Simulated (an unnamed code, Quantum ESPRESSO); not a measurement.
# Nb(110), 4 layers, one monolayer of Na on longbridge sites against a metal electrode, part 2 of 6

Wanted: the capacitance of Nb(110), 4 layers, one monolayer of Na on longbridge sites by the effective screening medium.

Quantum ESPRESSO 7.5; plane-wave DFT, PBE, GBRV ultrasoft pseudopotentials; geometry by the unnamed code with PAW datasets.

So far. Step 2 (Geometry from the unnamed code): The relaxation lowers the energy by 2 meV an atom. Held were the atoms numbered 1 and 2; the forces quoted are those on the free ones.

### 3. Self-consistent run: charge -0.0231 e

ESM with bc3 puts vacuum below and a metal electrode at the cell's upper end, z = c/2, which holds the counter charge and sets the zero of potential. tot_charge counts missing electrons, so a negative value adds electrons. The energies and forces that the log prints for charged cells are not used here.

Level of this step: plane-wave DFT, PBE, GBRV ultrasoft pseudopotentials (Quantum ESPRESSO 7.5).

File q0.in:

```
&control
  prefix = 'q0'
  outdir = './out'
  pseudo_dir = './pseudo'
  calculation = 'scf'
  tprnfor = .true.
/
&system
  ibrav = 0
  nat = 5
  ntyp = 2
  ecutwfc = 40
  ecutrho = 200
  occupations = 'smearing'
  smearing = 'mv'
  degauss = 0.02
  assume_isolated = 'esm'
  esm_bc = 'bc3'
  tot_charge = -0.0231
/
&electrons
  conv_thr = 1e-08
  mixing_beta = 0.4
  electron_maxstep = 120
  mixing_mode = 'local-TF'
/
ATOMIC_SPECIES
  Nb  92.9064  nb_pbe_v1.uspp.F.UPF
  Na  22.9898  na_pbe_v1.5.uspp.F.UPF
CELL_PARAMETERS angstrom
  2.33345237790000 -1.65000000000000 0.00000000000000
  2.33345237790000 1.65000000000000 0.00000000000000
  0.00000000000000 0.00000000000000 25.00035713370000
ATOMIC_POSITIONS crystal
  Nb  0.000000000000 0.000000000000 -0.175062432939
  Nb  0.500000000000 0.500000000000 -0.081725671139
  Nb  0.000000000000 0.000000000000 0.012436324485
  Nb  0.500000000000 0.500000000000 0.103157926757
  Na  0.000000000000 0.000000000000 0.220749780279
K_POINTS automatic
  10 10 1 0 0 0
```

The run is started by

```
$ OMP_NUM_THREADS=1 mpirun -n 4 pw.x -nk 4 -in q0.in > q0.out
```

Log:

```text
Program PWSCF v.7.5 starts
[citation notice left out]

     Parallel version (MPI & OpenMP), running on       4 processor cores
     Number of MPI processes:                 4
     Threads/MPI process:                     1

     MPI processes distributed on     1 nodes
[...]
Current dimensions of program PWSCF are:
     Max number of different atomic species (ntypx) = 10
     Max number of k-points (npk) =  40000
     Max angular momentum in pseudopotentials (lmaxx) =  4
     Message from routine setup:
     using ibrav=0 with symmetry is DISCOURAGED, use correct ibrav instead

     K-points division:     npool     =       4
     Subspace diagonalization in iterative solution of the eigenvalue problem:
     a serial algorithm will be used

     G-vector sticks info
     --------------------
     sticks:   dense  smooth     PW     G-vecs:    dense   smooth      PW
     Sum         437     345    117                61977    44403    8301

     Using Slab Decomposition

     bravais-lattice index     =            0
     lattice parameter (alat)  =       5.4006  a.u.
     unit-cell volume          =    1299.1392 (a.u.)^3
     number of atoms/cell      =            5
     number of atomic types    =            2
     number of electrons       =        61.02
     number of Kohn-Sham states=           37
     kinetic-energy cutoff     =      40.0000  Ry
     charge density cutoff     =     200.0000  Ry
     scf convergence threshold =      1.0E-08
     mixing beta               =       0.4000
     number of iterations used =            8  local-TF  mixing
     Exchange-correlation=  SLA  PW   PBX  PBC
                           (   1   4   3   4   0   0   0)

     Effective Screening Medium Method
     =================================
     Boundary Conditions: Vacuum-Slab-Metal
     total charge in unit cell        =  -0.0231
     grid points for fit at edges     =        4

     celldm(1)=   5.400618  celldm(2)=   0.000000  celldm(3)=   0.000000
     celldm(4)=   0.000000  celldm(5)=   0.000000  celldm(6)=   0.000000

     crystal axes: (cart. coord. in units of alat)
               a(1) = (   0.816497  -0.577350   0.000000 )
               a(2) = (   0.816497   0.577350   0.000000 )
               a(3) = (   0.000000   0.000000   8.747856 )

     reciprocal axes: (cart. coord. in units 2 pi/alat)
               b(1) = (  0.612372 -0.866025  0.000000 )
               b(2) = (  0.612372  0.866025 -0.000000 )
               b(3) = ( -0.000000  0.000000  0.114314 )

     PseudoPot. # 1 for Nb read from file:
     ./pseudo/nb_pbe_v1.uspp.F.UPF
     Pseudo is Ultrasoft + core correction, Zval = 13.0
     Generated by new atomic code, or converted to UPF format
     Using radial grid of  887 points,  6 beta functions with:
                l(1) =   0
                l(2) =   0
                l(3) =   1
                l(4) =   1
                l(5) =   2
                l(6) =   2
     Q(r) pseudized with  6 coefficients,  rinner =    1.000   1.000   1.000
                                                       1.000   1.000

     PseudoPot. # 2 for Na read from file:
     ./pseudo/na_pbe_v1.5.uspp.F.UPF
     Pseudo is Ultrasoft, Zval =  9.0
     Generated by new atomic code, or converted to UPF format
     Using radial grid of  819 points,  5 beta functions with:
                l(1) =   0
                l(2) =   0
                l(3) =   1
                l(4) =   1
                l(5) =   2
     Q(r) pseudized with  8 coefficients,  rinner =    1.250   1.250   1.250
                                                       1.250   1.250

     atomic species   valence    mass     pseudopotential
     Nb               13.00    92.90640     Nb( 1.00)
     Na                9.00    22.98980     Na( 1.00)

      4 Sym. Ops. (no inversion) found

   Cartesian axes

     site n.     atom                  positions (alat units)
         1        Nb     tau(   1) = (   0.0000000   0.0000000  -1.5314210  )
         2        Nb     tau(   2) = (   0.8164966   0.0000000  -0.7149244  )
         3        Nb     tau(   3) = (   0.0000000   0.0000000   0.1087912  )
         4        Nb     tau(   4) = (   0.8164966   0.0000000   0.9024107  )
         5        Na     tau(   5) = (   0.0000000   0.0000000   1.9310874  )

     number of k points=    31  Marzari-Vanderbilt smearing, width (Ry)=  0.0200
                       cart. coord. in units 2pi/alat
        k(    1) = (   0.0000000   0.0000000   0.0000000), wk =   0.0200000
        k(    2) = (   0.0612372   0.0866025   0.0000000), wk =   0.0800000
        k(    3) = (   0.1224745   0.1732051   0.0000000), wk =   0.0800000
        k(    4) = (   0.1837117   0.2598076   0.0000000), wk =   0.0800000
        k(    5) = (   0.2449490   0.3464102   0.0000000), wk =   0.0800000
        k(    6) = (  -0.3061862  -0.4330127   0.0000000), wk =   0.0400000
        k(    7) = (   0.1224745   0.0000000   0.0000000), wk =   0.0400000
        k(    8) = (   0.1837117   0.0866025   0.0000000), wk =   0.0800000
        k(    9) = (   0.2449490   0.1732051   0.0000000), wk =   0.0800000
        k(   10) = (   0.3061862   0.2598076   0.0000000), wk =   0.0800000
[...]
k(   31) = (  -0.6123724   0.0000000   0.0000000), wk =   0.0200000

     Dense  grid:    61977 G-vectors     FFT dimensions: (  25,  25, 216)

     Smooth grid:    44403 G-vectors     FFT dimensions: (  24,  24, 192)

     Initial potential from superposition of free atoms

     starting charge      60.9828, renormalised to      61.0231

     negative rho (up, down):  2.315E-03 0.000E+00
     Starting wfcs are   57 randomized atomic wfcs

     Self-consistent Calculation

     iteration #  1     ecut=    40.00 Ry     beta= 0.40
     Davidson diagonalization with overlap
     ethr =  1.00E-02,  avg # of iterations =  1.9

     negative rho (up, down):  1.464E-03 0.000E+00

     total energy              =    -566.80925955 Ry
     estimated scf accuracy    <      13.06009095 Ry

     iteration #  2     ecut=    40.00 Ry     beta= 0.40
[...]
negative rho (up, down):  9.017E-04 0.000E+00

[...]
total energy              =    -566.81831283 Ry
     estimated scf accuracy    <       1.98533040 Ry

     iteration #  3     ecut=    40.00 Ry     beta= 0.40
[...]
negative rho (up, down):  3.975E-04 0.000E+00

[...]
total energy              =    -566.93723108 Ry
     estimated scf accuracy    <       0.04046030 Ry

     iteration # 12     ecut=    40.00 Ry     beta= 0.40
[...]
negative rho (up, down):  9.224E-04 0.000E+00

[...]
total energy              =    -566.93547904 Ry
     estimated scf accuracy    <       0.01474395 Ry

     iteration # 13     ecut=    40.00 Ry     beta= 0.40
[...]
c_bands:  1 eigenvalues not converged
     c_bands:  2 eigenvalues not converged
     c_bands:  2 eigenvalues not converged
     c_bands:  3 eigenvalues not converged
     c_bands:  2 eigenvalues not converged
     c_bands:  1 eigenvalues not converged
     c_bands:  1 eigenvalues not converged
[...]
negative rho (up, down):  9.464E-04 0.000E+00

[...]
total energy              =    -566.94004100 Ry
     estimated scf accuracy    <       0.00336414 Ry

     iteration # 14     ecut=    40.00 Ry     beta= 0.40
[...]
c_bands:  2 eigenvalues not converged
     c_bands:  2 eigenvalues not converged
     c_bands:  2 eigenvalues not converged
     c_bands:  3 eigenvalues not converged
     c_bands:  1 eigenvalues not converged
     c_bands:  2 eigenvalues not converged
     c_bands:  1 eigenvalues not converged
     c_bands:  3 eigenvalues not converged
[...]
negative rho (up, down):  9.712E-04 0.000E+00

[...]
total energy              =    -566.94079325 Ry
     estimated scf accuracy    <       0.00744448 Ry

[...]
iteration # 34     ecut=    40.00 Ry     beta= 0.40
[...]
negative rho (up, down):  2.031E-03 0.000E+00

[...]
total energy              =    -566.92981406 Ry
     estimated scf accuracy    <       0.00000078 Ry

     iteration # 35     ecut=    40.00 Ry     beta= 0.40
[...]
c_bands:  1 eigenvalues not converged
[...]
negative rho (up, down):  2.012E-03 0.000E+00

[...]
total energy              =    -566.92983483 Ry
     estimated scf accuracy    <       0.00000092 Ry

     iteration # 36     ecut=    40.00 Ry     beta= 0.40
[...]
negative rho (up, down):  1.992E-03 0.000E+00

[...]
total energy              =    -566.92983675 Ry
     estimated scf accuracy    <       0.00000009 Ry

     iteration # 37     ecut=    40.00 Ry     beta= 0.40
[...]
c_bands:  3 eigenvalues not converged
[...]
negative rho (up, down):  1.997E-03 0.000E+00

[...]
total energy              =    -566.92983601 Ry
     estimated scf accuracy    <       0.00000016 Ry

     iteration # 38     ecut=    40.00 Ry     beta= 0.40
[...]
negative rho (up, down):  1.995E-03 0.000E+00

[...]
total energy              =    -566.92983655 Ry
     estimated scf accuracy    <       0.00000007 Ry

     iteration # 39     ecut=    40.00 Ry     beta= 0.40
[...]
negative rho (up, down):  1.991E-03 0.000E+00

[...]
total energy              =    -566.92984310 Ry
     estimated scf accuracy    <       0.00000003 Ry

     iteration # 40     ecut=    40.00 Ry     beta= 0.40
[...]
negative rho (up, down):  1.986E-03 0.000E+00

[...]
total energy              =    -566.92984306 Ry
     estimated scf accuracy    <       0.00000002 Ry

     iteration # 41     ecut=    40.00 Ry     beta= 0.40
[...]
negative rho (up, down):  1.980E-03 0.000E+00

[...]
End of self-consistent calculation

          k = 0.0000 0.0000 0.0000 (  5621 PWs)   bands (ev):

   -55.8145 -55.7854 -55.5659 -55.4425 -54.2687 -32.3125 -32.1058 -31.6045
   -31.4643 -31.4346 -31.1844 -31.1822 -31.1553 -31.1523 -31.0022 -30.9814
   -30.9337 -26.1504 -26.1176 -26.0890  -6.8131  -5.9550  -5.1023  -4.8958
    -4.0790  -2.8235  -2.4517  -1.7662  -1.7608  -1.5738  -1.1507  -1.0405
    -0.7111  -0.5510   0.1823   0.5358   0.5483

          k = 0.0612 0.0866 0.0000 (  5604 PWs)   bands (ev):

   -55.8015 -55.7720 -55.5535 -55.4345 -54.2665 -32.2808 -32.0976 -31.6585
   -31.5214 -31.4446 -31.2739 -31.2250 -31.2000 -31.1209 -31.0695 -31.0185
   -30.9684 -26.1469 -26.1340 -26.0978  -6.5173  -5.6813  -4.8227  -4.6052
    -3.8800  -2.7555  -2.4060  -1.7949  -1.7541  -1.5945  -1.2593  -1.0762
    -0.8705  -0.4960  -0.2120   0.5576   0.7710

          k = 0.1225 0.1732 0.0000 (  5571 PWs)   bands (ev):

   -55.7673 -55.7366 -55.5205 -55.4143 -54.2606 -32.1982 -32.0891 -31.8169
   -31.7232 -31.5509 -31.4410 -31.2864 -31.2764 -31.2433 -31.1412 -31.0571
   -30.9885 -26.1927 -26.1380 -26.1047  -5.7436  -5.0331  -4.2462  -3.9285
    -3.4093  -2.6269  -2.3597  -1.9624  -1.8484  -1.6500  -1.5632  -1.4508
    -1.0994  -0.3316  -0.0669   1.0065   1.1975

          k = 0.1837 0.2598 0.0000 (  5544 PWs)   bands (ev):

   -55.7247 -55.6921 -55.4775 -55.3912 -54.2532 -32.1544 -32.1340 -32.0021
   -31.9987 -31.7671 -31.6054 -31.3955 -31.3434 -31.2783 -31.1898 -31.0551
   -30.9977 -26.2689 -26.1269 -26.1087  -4.8725  -4.5497  -4.0751  -3.6098
    -3.0443  -2.5307  -2.4160  -2.1743  -1.9554  -1.6966  -1.4376  -1.2551
    -0.9905   0.4593   0.8659   1.2654   1.5345

          k = 0.2449 0.3464 0.0000 (  5553 PWs)   bands (ev):

   -55.6900 -55.6556 -55.4393 -55.3758 -54.2473 -32.3008 -32.2810 -32.1820
   -32.1196 -31.8003 -31.6702 -31.4643 -31.4170 -31.2766 -31.2214 -31.0494
   -31.0037 -26.3304 -26.1180 -26.1113  -4.6196  -4.5819  -4.0299  -3.7768
    -2.8580  -2.7311  -2.6842  -2.4937  -1.8074  -1.1904  -0.8121  -0.1118
     0.1032   1.3266   1.4370   1.6258   1.9123

          k =-0.3062-0.4330 0.0000 (  5562 PWs)   bands (ev):

   -55.6766 -55.6416 -55.4231 -55.3715 -54.2450 -32.3689 -32.3674 -32.2251
   -32.2145 -31.7306 -31.6922 -31.4817 -31.4682 -31.2760 -31.2322 -31.0462
   -31.0065 -26.3538 -26.1145 -26.1122  -4.6826  -4.6716  -3.9488  -3.9181
    -2.8616  -2.8335  -2.7840  -2.6714  -1.2406  -1.1658  -0.0077   0.1136
     0.7725   1.6348   1.6735   1.8011   1.8684

[...]
the Fermi energy is    -1.2211 ev

!    total energy              =    -566.92984229 Ry
     estimated scf accuracy    <          9.1E-09 Ry
     smearing contrib. (-TS)   =       0.00077867 Ry
     internal energy E=F+TS    =    -566.93062096 Ry

     The total energy is F=E-TS. E is the sum of the following terms:
     one-electron contribution =  -67787.57397001 Ry
     hartree contribution      =   33884.22720485 Ry
     xc contribution           =     -87.95627165 Ry
     ewald contribution        =   33424.37241585 Ry

     convergence has been achieved in  41 iterations

     negative rho (up, down):  1.980E-03 0.000E+00

     Forces acting on atoms (cartesian axes, Ry/au):

     atom    1 type  1   force =     0.00000000    0.00000000    0.01455740
     atom    2 type  1   force =     0.00000000    0.00000000   -0.01295766
     atom    3 type  1   force =     0.00000000    0.00000000   -0.00017483
     atom    4 type  1   force =     0.00000000    0.00000000   -0.00203991
     atom    5 type  2   force =     0.00000000    0.00000000    0.00068711

     Total force =     0.019608     Total SCF correction =     0.000916

[...]
=------------------------------------------------------------------------------=
   JOB DONE.
=------------------------------------------------------------------------------=
[...]
```

Numbers from this step:

- Fermi energy: -1.221 eV
- vacuum line at the lower end of the cell, over the Fermi level: 4.599 eV
- slope of the potential above: -0.5413 eV/Å
- vacuum line at the upper end of the cell, over the Fermi level: 1.221 eV

The potential energy, planar mean oscillates, so the rows of the table below give means over windows of 2.43 Å about each position, cut where the curve ends. Its maxima inside the range that stand out by 2 % of the span (Å: eV): -3.2: -1.11, -0.8: -1.05, 1.4: -1.76, 4.2: 1.75, 5.6: 36.9, 8.3: 3.14. Its minima: -4.4: -31.2, -2.1: -30.9, 0.3: -30.9, 2.5: -31.1, 4.8: -0.355, 6.4: -0.924.

Electrostatic potential energy of an electron; zero at the Fermi level. Potential energy, planar mean against z; means over each step:

```
 z (Å)  potential energy, planar mean (eV)
-11.29                                4.60
 -8.86                                4.59
 -6.43                                2.92
 -4.00                               -13.6
 -1.57                               -13.5
  0.86                               -14.1
  3.29                               -11.4
  5.72                                12.2
  8.15                                2.87
 10.58                                2.24
```

The run needed 41 iterations to bring the estimated error under 1e-08 Ry.

Inside the slab this potential holds the local part of the pseudopotentials, which can be repulsive at the nuclei; only its value in the vacuum has a meaning of its own.

Gauss's law asks for a slope of 180.95 q/A = -0.543 eV/Å in the gap; the run gives -0.541.

### 4. SCF with pw.x: charge -0.0116 e

The charge is stepped; where the run before has converged, its density is the start.

q1.in is the input of step 3 with these lines changed:

```diff
@@ -1,3 +1,3 @@
 &control
-  prefix = 'q0'
+  prefix = 'q1'
   outdir = './out'
@@ -18,3 +18,3 @@
   esm_bc = 'bc3'
-  tot_charge = -0.0231
+  tot_charge = -0.0116
 /
@@ -25,2 +25,3 @@
   mixing_mode = 'local-TF'
+  startingpot = 'file'
 /
```

The run is started by

```
$ cp -r out/q0.save out/q1.save
$ OMP_NUM_THREADS=1 mpirun -n 4 pw.x -nk 4 -in q1.in > q1.out
```

Log:

```text
[banner, memory and clock lines left out]
Program PWSCF v.7.5 starts
[...]
Message from routine setup:
[...]
number of electrons       =        61.01
     number of Kohn-Sham states=           37
     kinetic-energy cutoff     =      40.0000  Ry
     charge density cutoff     =     200.0000  Ry
[...]
number of k points=    31  Marzari-Vanderbilt smearing, width (Ry)=  0.0200
[...]
Dense  grid:    61977 G-vectors     FFT dimensions: (  25,  25, 216)
[...]
The initial density is read from file :
[...]
negative rho (up, down):  1.979E-03 0.000E+00
     Starting wfcs are   57 randomized atomic wfcs
[...]
negative rho (up, down):  2.079E-03 0.000E+00
[...]
estimated scf accuracy    <       3.07937416 Ry
[...]
negative rho (up, down):  1.849E-03 0.000E+00
[...]
estimated scf accuracy    <       0.41290168 Ry
[...]
negative rho (up, down):  1.288E-03 0.000E+00
[...]
estimated scf accuracy    <       0.11238246 Ry
[...]
negative rho (up, down):  8.896E-04 0.000E+00
[...]
estimated scf accuracy    <       0.01267730 Ry
[...]
negative rho (up, down):  1.277E-03 0.000E+00
[...]
estimated scf accuracy    <       0.21086046 Ry
[...]
negative rho (up, down):  1.244E-03 0.000E+00
[...]
estimated scf accuracy    <       0.01156697 Ry
[...]
negative rho (up, down):  1.098E-03 0.000E+00
[...]
estimated scf accuracy    <       0.08815102 Ry
[...]
negative rho (up, down):  8.411E-04 0.000E+00
[...]
estimated scf accuracy    <       0.10192285 Ry
[...]
negative rho (up, down):  8.404E-04 0.000E+00
[...]
estimated scf accuracy    <       0.01189550 Ry
[...]
negative rho (up, down):  8.882E-04 0.000E+00
[...]
estimated scf accuracy    <       0.01091065 Ry
[...]
negative rho (up, down):  1.092E-03 0.000E+00
[...]
estimated scf accuracy    <       0.00311057 Ry
[...]
negative rho (up, down):  1.323E-03 0.000E+00
[...]
estimated scf accuracy    <       0.00208459 Ry
[...]
negative rho (up, down):  1.390E-03 0.000E+00
[...]
estimated scf accuracy    <       0.00103089 Ry
[...]
negative rho (up, down):  1.425E-03 0.000E+00
[...]
estimated scf accuracy    <       0.00040150 Ry
[...]
negative rho (up, down):  1.430E-03 0.000E+00
[...]
estimated scf accuracy    <       0.00022900 Ry
[...]
negative rho (up, down):  1.693E-03 0.000E+00
[...]
estimated scf accuracy    <       0.00016848 Ry
[...]
negative rho (up, down):  1.993E-03 0.000E+00
[...]
estimated scf accuracy    <       0.00007881 Ry
[...]
negative rho (up, down):  1.880E-03 0.000E+00
[...]
estimated scf accuracy    <       0.00001243 Ry
[...]
negative rho (up, down):  2.085E-03 0.000E+00
[...]
estimated scf accuracy    <       0.00001672 Ry
[...]
negative rho (up, down):  2.126E-03 0.000E+00
[...]
estimated scf accuracy    <       0.00000393 Ry
[...]
negative rho (up, down):  2.099E-03 0.000E+00
[...]
estimated scf accuracy    <       0.00000150 Ry
[...]
negative rho (up, down):  2.105E-03 0.000E+00
[...]
estimated scf accuracy    <       0.00000015 Ry
[...]
negative rho (up, down):  2.117E-03 0.000E+00
[...]
estimated scf accuracy    <       0.00000009 Ry
[...]
negative rho (up, down):  2.137E-03 0.000E+00
[...]
estimated scf accuracy    <       0.00000002 Ry
[...]
negative rho (up, down):  2.151E-03 0.000E+00
[...]
estimated scf accuracy    <       0.00000003 Ry
[...]
negative rho (up, down):  2.156E-03 0.000E+00
[...]
the Fermi energy is    -2.3364 ev
!    total energy              =    -566.92711848 Ry
     estimated scf accuracy    <          7.3E-09 Ry
     smearing contrib. (-TS)   =       0.00073548 Ry
     internal energy E=F+TS    =    -566.92785396 Ry
[...]
one-electron contribution =  -67782.57043729 Ry
     hartree contribution      =   33879.22396208 Ry
     xc contribution           =     -87.95379460 Ry
     ewald contribution        =   33424.37241585 Ry
     convergence has been achieved in  26 iterations
     negative rho (up, down):  2.156E-03 0.000E+00
[...]
Total force =     0.019596     Total SCF correction =     0.000806
[...]
```

Numbers from this step:

| Quantity | Value |
| --- | --- |
| Fermi energy | -2.336 eV |
| vacuum line at the lower end of the cell, over the Fermi level | 4.596 eV |
| slope of the potential above | -0.2722 eV/Å |
| vacuum line at the upper end of the cell, over the Fermi level | 2.336 eV |

The electrode's potential over the Fermi level goes from 1.221 to 2.336 eV, the far face's from 4.599 to 4.596 eV.

[end of part 2 of 6]

[Logs are printed without paths, hosts, clocks, repeated set-up lines and the standing remarks that a program may print on its own settings, such as how far it seeks lower states.]

[Hosts, paths, dates, database ids (printed as entryN), source tags and the programs' standing remarks are cut or masked in the printed files.]

[Maps of the electrostatic potential energy from the unnamed code leave out the sawtooth potential of an applied field or a dipole correction, so their vacuum need not be flat; planar profiles and work functions include it.]
